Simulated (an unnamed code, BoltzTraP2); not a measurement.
## CsH (invented, started as zincblende): deformation potentials from strained cells

What does a small strain do to the gap and valleys of CsH (invented, started as zincblende)? The cell was relaxed beforehand at this level; its volume lies 15.9 % over that of the starting entry.

Method: DFT PBE, scalar-relativistic, plane waves, PAW, in the unnamed code.

### Step 1. Starting point

It takes space group F-43m (No. 216, cubic). The conventional cell has a = 6.991 Å, b = 6.991 Å, c = 6.991 Å, α = 90.00°, β = 90.00°, γ = 90.00°. Cs has 4 H at 3.03 Å nearest. Nearest to H lie 4 Cs at 3.03 Å. Farther neighbours are not listed.

### Step 2. Tighter thresholds

The runs that follow take small differences, which need a base closer to rest than an ordinary relaxation gives.

Input file input.yaml:

```yaml
crystal:
  lattice:
    - [0.0, 3.4952577707, 3.4952577707]
    - [3.4952577707, 0.0, 3.4952577707]
    - [3.4952577707, 3.4952577707, 0.0]
  atoms:
    - { symbol: Cs, position: [0.0, 0.0, 0.0] }
    - { symbol: H, position: [0.75, 0.75, 0.75] }
kpoints:
  mp_grid: { grid: [6, 6, 6] }
hamiltonian:
  xc: pbe
scf:
  occupations: { method: fixed }
output:
  forces: true
  stress: true
  eigenvalues: true
relax:
  adjacent_minimum: "off"
  f_tol: 0.001
  max_steps: 60
  cell: { stress_tol: 0.01 }
```

The run is started by

```console
$ dft run input.yaml --threads 2 --pin off --max-ram 5120MiB --backend cpu --events-out ev --progress --plain --runs-dir out
```

Numbers of over 12 decimals in the logs are rounded to 6 here.

Log:

```text
Engine: dft, aarch64-unknown-linux-gnu
Pseudopotentials: kind: paw
Pseudopotential: Cs, paw, valence charge 9, recommended cutoff 420 eV (normal), Cs.paw
Pseudopotential: H, paw, valence charge 1, recommended cutoff 420 eV (normal), H.paw
Functional definition: PBE
  parameter kappa = 0.804
  parameter beta = 0.066725
  exchange = pbe_x(kappa = kappa, mu = beta*pi^2/3)
[...]
--- Relaxed structure (3 steps of the walk, 3 accepted, 1 SCFs on fresh bases) ---
  F+E_penalty+E_count = -5686.84841170 eV   max|allowed force component| = 4.790e-17 eV/Å   (the final SCF, on the basis selected at the relaxed cell)
  cell:  # Å, volume = 85.7567 Å³
    - [0, 3.500090, 3.500090]
    - [3.500090, 0, 3.500090]
    - [3.500090, 3.500090, 0.0]
  atoms:
    - { symbol: Cs, position: [0, 0, 0] }
    - { symbol: H, position: [0.750000, 0.750000, 0.750000] }
[key lines of the parts left out:]
SCF converged after 5 iterations
Free energy (F): -5686.848412 eV
Fermi energy:    1.389902 eV
P = ⅓ Tr σ = 0.0005 GPa (0.005 kbar)
```

Run time: 6.3 s. Hardware: 2 threads of Arm Neoverse N1, shared host; peak memory 0.32 GiB; 12 s of CPU time.

The steps of the relaxation:

```csv
step,energy less that of the first step (eV),largest force component (eV/Å),pressure (GPa),volume (Å³)
1,0.0000,0.0000,0.03,85.40
2,0.0000,0.0000,0.02,85.54
3,0.0000,0.0000,0.00,85.76
4*,0.0000,0.0000,0.00,85.76
```

Relaxation steps marked * repeat the geometry before them on a plane-wave basis chosen anew for their cell, so energy and pressure can jump there.

The run keeps the 24 symmetry operations that it works with, so distortions that break them were not tested.

```csv
"conventional cell, symmetrised",before,after,change
a (Å),6.991,7.000,+0.1 %
b (Å),6.991,7.000,+0.1 %
c (Å),6.991,7.000,+0.1 %
volume (Å³/atom),42.70,42.88,+0.4 %
```

The relaxed structure:

```cif
data_structure
_symmetry_space_group_name_H-M 'P 1'
_symmetry_Int_Tables_number 1
_cell_length_a 4.9499
_cell_length_b 4.9499
_cell_length_c 4.9499
_cell_angle_alpha 60.000
_cell_angle_beta 60.000
_cell_angle_gamma 60.000
_cell_volume 85.76
loop_
_atom_site_label
_atom_site_type_symbol
_atom_site_fract_x
_atom_site_fract_y
_atom_site_fract_z
_atom_site_occupancy
Cs1 Cs 0.00000 0.00000 0.00000 1
H2 H 0.75000 0.75000 0.75000 1
```

This step gave:

| Quantity | Value |
| --- | --- |
| free energy | -5686.8484 eV |
| pressure | 5.40e-4 GPa |
| energy per atom | -2843.4242 eV |
| volume per atom | 42.88 Å³ |
| VBM k | 0.1667, -0.5, -0.3333 |
| CBM k | 0, -0.5, -0.5 |
| gap on the ground-state mesh | 2.883 eV |
| direct gap on the ground-state mesh | 2.911 eV |

The cell grew by 0.4 % in volume.

### Step 3. Curvature at the band edges

The curvature is taken from levels at small steps around each extremum, in 13 directions and at two step lengths.

Input file input.yaml:

```yaml
crystal:
  lattice:
    - [0.0, 3.5000904985, 3.5000904985]
    - [3.5000904985, 0.0, 3.5000904985]
    - [3.5000904985, 3.5000904985, 0.0]
  atoms:
    - { symbol: Cs, position: [0.0, 0.0, 0.0] }
    - { symbol: H, position: [0.75, 0.75, 0.75] }
kpoints:
  mp_grid: { grid: [6, 6, 6] }
hamiltonian:
  xc: pbe
scf:
  occupations: { method: gaussian, width: 0.01 }
  n_extra_bands: 8
output:
  eigenvalues: true
  eigenstates:
    kpoints:
      - [0.0, -0.5, -0.5]
      - [0.0, -0.495543546, -0.495543546]
      - [0.004456454, -0.5, -0.495543546]
      - [0.004456454, -0.495543546, -0.5]
      - [0.003151189, -0.496848811, -0.493697623]
      - [-0.003151189, -0.496848811, -0.5]
      - [0.003151189, -0.493697623, -0.496848811]
      - [-0.003151189, -0.5, -0.496848811]
      [... 98 more points cut here ...]
checkpoint:
  read: start.run
  write: ck
  compress: false
  write_wavefunctions: false
  write_every: 100000
```

Log:

```text
Warning: checkpoint.read: basis.xc_grid differs: saved 2, current 1 (points along each axis for each point of the dense box; where the key is left out runs that use forces, runs that use the stress, dielectric runs by a finite field, finite-displacement phonons, runs of phonons.displacement_patterns under a GGA or a meta-GGA, phonons by method: dfpt, dielectric runs by the response, runs on support functions, runs on [...]
[...]
--- Band table (eV; the first three rows and the last of 16) ---
  k-point 0: bands = [... 1 lower, -6.4012, -6.4012, -6.4012, 0.3443, 5.5513, 6.4736, 6.4736, 6.4736, ... 4 higher]
  k-point 1: bands = [... 1 lower, -6.5056, -6.4131, -6.4131, 0.5763, 4.9342, 6.6193, 6.6193, 7.4247, ... 4 higher]
  k-point 2: bands = [... 1 lower, -6.6999, -6.4366, -6.4366, 0.9680, 4.7792, 6.5491, 6.5491, 7.8417, ... 4 higher]
  k-point 15: bands = [... 1 lower, -6.7240, -6.5896, -6.5320, 1.3899, 4.7045, 5.6729, 6.9840, 9.0753, ... 4 higher]
[key lines of the parts left out:]
SCF converged after 3 iterations
Free energy (F): -5686.848413 eV
Fermi energy:    2.831302 eV
```

Run time: 9 s. Hardware: 2 threads; peak memory 0.32 GiB.

Numbers from this step:

| Property | Result |
| --- | --- |
| gap | 2.873 eV |
| least direct gap at the extrema | 2.911 eV |

Principal masses from central differences at 0.008 and 0.03 1/Å; none where several bands meet, where no mass tensor could be fitted or where the gap at the point is too small for a parabola. Band extrema:

```csv
band,point,k1,k2,k3,valleys in the zone,degeneracy,E - E_VBM (eV),direct gap there (eV),m1 (m_e),m2 (m_e),m3 (m_e),DOS mass of one valley (m_e),conductivity mass (m_e),non-parabolicity (1/eV)
conduction,X,0,-0.5,-0.5,3,1,2.873,2.911,0.695,0.695,3.17,1.15,0.939,-
valence,W,0.25,-0.5,-0.25,6,1,0,3.538,2.77,2.77,7.35,3.83,3.5,-
```

The refined gap is 2.873 eV, 10 meV under the value on the ground-state mesh, which misses an extremum. Spin–orbit coupling is left out, and with these heavy atoms it can move the edges and change the masses.

### Step 4. Strained cell: uniform, +0.5 %

Uniform scaling of the cell gives the volume potentials and the stiffness against it.

The cell differs from the one that the last finished run ended in (a 4.950 → 4.975 Å, b 4.950 → 4.975 Å, c 4.950 → 4.975 Å).

Input file input.yaml:

```yaml
crystal:
  lattice:
    - [0.0, 3.517590951, 3.517590951]
    - [3.517590951, 0.0, 3.517590951]
    - [3.517590951, 3.517590951, 0.0]
  atoms:
    - { symbol: Cs, position: [0.0, 0.0, 0.0] }
    - { symbol: H, position: [0.75, 0.75, 0.75] }
kpoints:
  mp_grid: { grid: [4, 4, 4] }
hamiltonian:
  xc: pbe
scf:
  occupations: { method: gaussian, width: 0.01 }
  n_extra_bands: 6
output:
  forces: true
  stress: true
  eigenvalues: true
  eigenstates:
    kpoints:
      - [0.0, 0.5, 0.5]
      - [0.5, 0.0, 0.5]
      - [0.5, 0.5, 0.0]
      - [-0.25, 0.5, 0.25]
      - [0.5, -0.25, 0.25]
      - [-0.25, 0.25, 0.5]
  write_potential: true
  volumetric_format: npy
```

Log:

```text
[...]
Crystal: 2 atoms, lattice volume = 87.049 Å³
Basis set: ecut = 420 eV, 1687 PW (Γ), exchange–correlation on 72×72×72 points (8 copies of the dense FFT grid, shifted against one another)
Bands: 11, of which v1, the nominal top of the filled ones, is band 5 counted from 1 (4 counted from 0)
Symmetry: 24 space group operations
[...]
k-points: 8 of 64 (time reversal used)
[...]
k-point 0: bands = [... 1 lower, -6.5016, -6.5016, -6.5016, 0.2832, 5.4508, 6.3830, 6.3830, 6.3830, ... 2 higher]
  k-point 1: bands = [... 1 lower, -6.6953, -6.5242, -6.5242, 0.7175, 4.6657, 6.5486, 6.5486, 7.6852, ... 2 higher]
  k-point 2: bands = [... 1 lower, -6.8728, -6.5465, -6.5465, 1.0403, 4.9224, 6.3218, 6.3218, 7.5743, ... 2 higher]
  k-point 7: bands = [... 1 lower, -6.7713, -6.7203, -6.6276, 1.3216, 4.8600, 5.5615, 6.4177, 9.0158, ... 2 higher]
[key lines of the parts left out:]
SCF converged after 6 iterations
Free energy (F): -5686.847992 eV
Fermi energy:    2.762447 eV
P = ⅓ Tr σ = -0.0920 GPa (-0.920 kbar)
```

It took 1.7 s on 2 threads; peak memory 0.3 GiB; 3 s of CPU time.

A gap read on the k-mesh alone can miss the band edges.

From the run's Fermi level; bands 1 to 5 are filled. Levels at the listed points:

```csv
k1,k2,k3,band 3 (eV),band 4 (eV),band 5 (eV),band 6 (eV),band 7 (eV),band 8 (eV)
0,0.5,0.5,-9.385,-9.385,-1.475,1.441,2.867,6
0.5,0,0.5,-9.385,-9.385,-1.475,1.441,2.867,6
0.5,0.5,0,-9.385,-9.385,-1.475,1.441,2.867,6
-0.25,0.5,0.25,-9.483,-9.39,-1.441,2.098,2.799,3.655
0.5,-0.25,0.25,-9.483,-9.39,-1.441,2.098,2.799,3.655
-0.25,0.25,0.5,-9.483,-9.39,-1.441,2.098,2.799,3.655
```

The pressure is -0.09 GPa.

### Step 5. Strained cell: uniform, -0.5 %

The opposite sign, so that central differences cancel the even orders.

The cell differs from the one that the last finished run ended in (a 4.975 → 4.925 Å, b 4.975 → 4.925 Å, c 4.975 → 4.925 Å).

input.yaml, as its differences from that of step 4:

```diff
@@ -2,5 +2,5 @@
   lattice:
-    - [0.0, 3.517590951, 3.517590951]
-    - [3.517590951, 0.0, 3.517590951]
-    - [3.517590951, 3.517590951, 0.0]
+    - [0.0, 3.482590046, 3.482590046]
+    - [3.482590046, 0.0, 3.482590046]
+    - [3.482590046, 3.482590046, 0.0]
   atoms:
```

Log:

```text
[...]
Crystal: 2 atoms, lattice volume = 84.477 Å³
Basis set: ecut = 420 eV, 1639 PW (Γ), exchange–correlation on 72×72×72 points (8 copies of the dense FFT grid, shifted against one another)
Bands: 11, of which v1, the nominal top of the filled ones, is band 5 counted from 1 (4 counted from 0)
Symmetry: 24 space group operations
[...]
k-points: 8 of 64 (time reversal used)
[...]
k-point 0: bands = [... 1 lower, -6.2991, -6.2991, -6.2991, 0.4071, 5.6535, 6.5658, 6.5658, 6.5658, ... 2 higher]
  k-point 1: bands = [... 1 lower, -6.5133, -6.3239, -6.3239, 0.8584, 4.8439, 6.7359, 6.7359, 7.9159, ... 2 higher]
  k-point 2: bands = [... 1 lower, -6.7082, -6.3483, -6.3483, 1.1828, 5.1342, 6.5016, 6.5016, 7.7948, ... 2 higher]
  k-point 7: bands = [... 1 lower, -6.5970, -6.5395, -6.4376, 1.4791, 5.0171, 5.7495, 6.6337, 9.2913, ... 2 higher]
[key lines of the parts left out:]
SCF converged after 6 iterations
Free energy (F): -5686.847921 eV
Fermi energy:    2.911060 eV
P = ⅓ Tr σ = 0.1018 GPa (1.018 kbar)
```

The job ended after 1.6 s (2 threads; peak memory 0.3 GiB).

From the run's Fermi level; bands 1 to 5 are filled. Levels at the listed points:

```csv
k1,k2,k3,band 3 (eV),band 4 (eV),band 5 (eV),band 6 (eV),band 7 (eV),band 8 (eV)
0,0.5,0.5,-9.343,-9.343,-1.474,1.432,2.918,6.121
0.5,0,0.5,-9.343,-9.343,-1.474,1.432,2.918,6.121
0.5,0.5,0,-9.343,-9.343,-1.474,1.432,2.918,6.121
-0.25,0.5,0.25,-9.451,-9.349,-1.432,2.106,2.838,3.723
0.5,-0.25,0.25,-9.451,-9.349,-1.432,2.106,2.838,3.723
-0.25,0.25,0.5,-9.451,-9.349,-1.432,2.106,2.838,3.723
```

The pressure is 0.10 GPa.

The run ends at a pressure of 0.10 GPa.

### Step 6. Strained cell: along z, +0.5 %

A stretch along z lowers the symmetry: it can split degenerate edges and shift valleys on the z axis against those on x and y.

The cell differs from the one that the last finished run ended in (a 4.925 → 4.962 Å, b 4.925 → 4.962 Å, c 4.925 → 4.950 Å).

input.yaml, as its differences from that of step 5:

```diff
@@ -2,5 +2,5 @@
   lattice:
-    - [0.0, 3.482590046, 3.482590046]
-    - [3.482590046, 0.0, 3.482590046]
-    - [3.482590046, 3.482590046, 0.0]
+    - [0.0, 3.5000904985, 3.517590951]
+    - [3.5000904985, 0.0, 3.517590951]
+    - [3.5000904985, 3.5000904985, 0.0]
   atoms:
```

Log:

```text
[...]
Crystal: 2 atoms, lattice volume = 86.185 Å³
Basis set: ecut = 420 eV, 1687 PW (Γ), exchange–correlation on 72×72×72 points (8 copies of the dense FFT grid, shifted against one another)
Bands: 11, of which v1, the nominal top of the filled ones, is band 5 counted from 1 (4 counted from 0)
Symmetry: 8 space group operations
[...]
k-points: 13 of 64 (time reversal used)
[...]
k-point 0: bands = [... 1 lower, -6.4352, -6.4352, -6.4340, 0.3238, 5.5176, 6.4303, 6.4499, 6.4499, ... 2 higher]
  k-point 1: bands = [... 1 lower, -6.6352, -6.4583, -6.4580, 0.7637, 4.7244, 6.5987, 6.6219, 7.7582, ... 2 higher]
  k-point 2: bands = [... 1 lower, -6.8183, -6.4819, -6.4804, 1.0871, 4.9919, 6.3676, 6.3948, 7.6472, ... 2 higher]
  k-point 12: bands = [... 1 lower, -6.8072, -6.5585, -6.5585, 1.3401, 4.2453, 5.6851, 8.8635, 8.8635, ... 2 higher]
[key lines of the parts left out:]
SCF converged after 6 iterations
Free energy (F): -5686.848311 eV
Fermi energy:    2.809573 eV
P = ⅓ Tr σ = -0.0300 GPa (-0.300 kbar)
```

Run time: 2.1 s. Hardware: 2 threads; peak memory 0.31 GiB; 4 s of CPU time.

From the run's Fermi level; bands 1 to 5 are filled. Levels at the listed points:

```csv
k1,k2,k3,band 3 (eV),band 4 (eV),band 5 (eV),band 6 (eV),band 7 (eV),band 8 (eV)
0,0.5,0.5,-9.373,-9.368,-1.474,1.442,2.89,6.026
0.5,0,0.5,-9.373,-9.368,-1.474,1.442,2.89,6.026
0.5,0.5,0,-9.368,-9.368,-1.47,1.436,2.876,6.054
-0.25,0.5,0.25,-9.469,-9.375,-1.436,2.105,2.812,3.683
0.5,-0.25,0.25,-9.469,-9.375,-1.436,2.105,2.812,3.683
-0.25,0.25,0.5,-9.472,-9.373,-1.437,2.096,2.816,3.672
```

At this level the gap is 2.87 eV on the k-mesh of the self-consistent run, which can miss the band edges.

### Step 7. Strained cell: along z, -0.5 %

The same strain reversed: the difference of the two runs gives the linear term.

The cell differs from the one that the last finished run ended in (a 4.962 → 4.938 Å, b 4.962 → 4.938 Å, γ 59.8 → 60.2°).

input.yaml, as its differences from that of step 6:

```diff
@@ -2,4 +2,4 @@
   lattice:
-    - [0.0, 3.5000904985, 3.517590951]
-    - [3.5000904985, 0.0, 3.517590951]
+    - [0.0, 3.5000904985, 3.482590046]
+    - [3.5000904985, 0.0, 3.482590046]
     - [3.5000904985, 3.5000904985, 0.0]
```

Log:

```text
[...]
Crystal: 2 atoms, lattice volume = 85.328 Å³
Basis set: ecut = 420 eV, 1679 PW (Γ), exchange–correlation on 72×72×72 points (8 copies of the dense FFT grid, shifted against one another)
Bands: 11, of which v1, the nominal top of the filled ones, is band 5 counted from 1 (4 counted from 0)
Symmetry: 8 space group operations
[...]
k-points: 13 of 64 (time reversal used)
[...]
k-point 0: bands = [... 1 lower, -6.3682, -6.3669, -6.3669, 0.3650, 5.5852, 6.4977, 6.4977, 6.5174, ... 2 higher]
  k-point 1: bands = [... 1 lower, -6.5745, -6.3916, -6.3912, 0.8107, 4.7838, 6.6611, 6.6845, 7.8353, ... 2 higher]
  k-point 2: bands = [... 1 lower, -6.7634, -6.4159, -6.4143, 1.1346, 5.0625, 6.4273, 6.4549, 7.7207, ... 2 higher]
  k-point 12: bands = [... 1 lower, -6.7534, -6.4978, -6.4978, 1.3836, 4.2998, 5.7719, 8.9280, 8.9280, ... 2 higher]
[key lines of the parts left out:]
SCF converged after 6 iterations
Free energy (F): -5686.848294 eV
Fermi energy:    2.860404 eV
P = ⅓ Tr σ = 0.0346 GPa (0.346 kbar)
```

The job ended after 2.1 s (2 threads; peak memory 0.31 GiB).

From the run's Fermi level; bands 1 to 5 are filled. Levels at the listed points:

```csv
k1,k2,k3,band 3 (eV),band 4 (eV),band 5 (eV),band 6 (eV),band 7 (eV),band 8 (eV)
0,0.5,0.5,-9.358,-9.354,-1.472,1.433,2.896,6.077
0.5,0,0.5,-9.358,-9.354,-1.472,1.433,2.896,6.077
0.5,0.5,0,-9.358,-9.358,-1.477,1.439,2.912,6.068
-0.25,0.5,0.25,-9.462,-9.361,-1.435,2.101,2.827,3.696
0.5,-0.25,0.25,-9.462,-9.361,-1.435,2.101,2.827,3.696
-0.25,0.25,0.5,-9.459,-9.364,-1.433,2.11,2.823,3.709
```

The run ends at a pressure of 0.03 GPa.

(Part 1 of 2 ends here.)

[Launcher and loader lines and one remark on files are left out of these logs.]

[Logs are printed without paths, hosts, clocks, repeated set-up lines and the standing remarks that a program may print on its own settings, such as how far it seeks lower states.]

[Hosts, paths, dates, database ids (printed as entryN), source tags and the programs' standing remarks are cut or masked in the printed files.]
